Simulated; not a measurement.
Computed results, one entry a study.

### 3-layer 2H-WSTe (2H stacking) in a perpendicular field

The cell holds 9 atoms: 3 Te, 3 W and 3 S. Its edges and angles: a = 3.325 Å, b = 3.325 Å, c = 34.326 Å, α = 90.0°, β = 90.0°, γ = 120.0°. Regions: layer 1: 2H-WSTe, 3 atoms (1 Te, 1 W and 1 S); layer 2: 2H-WSTe, 3 atoms (1 Te, 1 W and 1 S); layer 3: 2H-WSTe, 3 atoms (1 Te, 1 W and 1 S). Vacuum lies along c.

```
method                                     : plane-wave DFT, PBE-D3(BJ), built-in PAW (set soft_1); PAW set soft_1 (and 1 further level or step)
program                                    : unnamed code
settings of one run                        : cutoff 420 eV, 18×18×1 k-mesh, smearing width 0.02585 eV, 3 layers, stack 3-layer 2H-WSTe (2H stacking), PAW set soft 1
cost                                       : 6 runs, 7 min in all on 4 threads of Arm Neoverse V2, shared host (the runs of this entry)
notes                                      : The program’s warnings: xc potential rough in thin density. There is no gap over 0.03 eV, with or without the field. The main runs have no spin polarisation; a magnetic state could lie lower and would change these results. Spin-orbit coupling is left out, which matters for the bands of elements this heavy.
gap without field                          : none
work function, upper face                  : 5.67 eV
step between the vacuum levels             : 2.60 eV
equivalent conductor thickness, atoms held : 18.8 Å
```

The induced dipole equals that of a perfect conductor 18.79 Å thick, while the outer atoms lie 16.33 Å apart. The two faces differ: the vacuum level above lies 2.60 eV higher than the one below.

[Logs are printed without paths, hosts, clocks, repeated set-up lines and the standing remarks that a program may print on its own settings, such as how far it seeks lower states.]

[Hosts, paths, dates, database ids (printed as entryN), source tags and the programs' standing remarks are cut or masked in the printed files.]

[Maps of the electrostatic potential energy from the program leave out the sawtooth potential of an applied field or a dipole correction, so their vacuum need not be flat; planar profiles and work functions include it.]
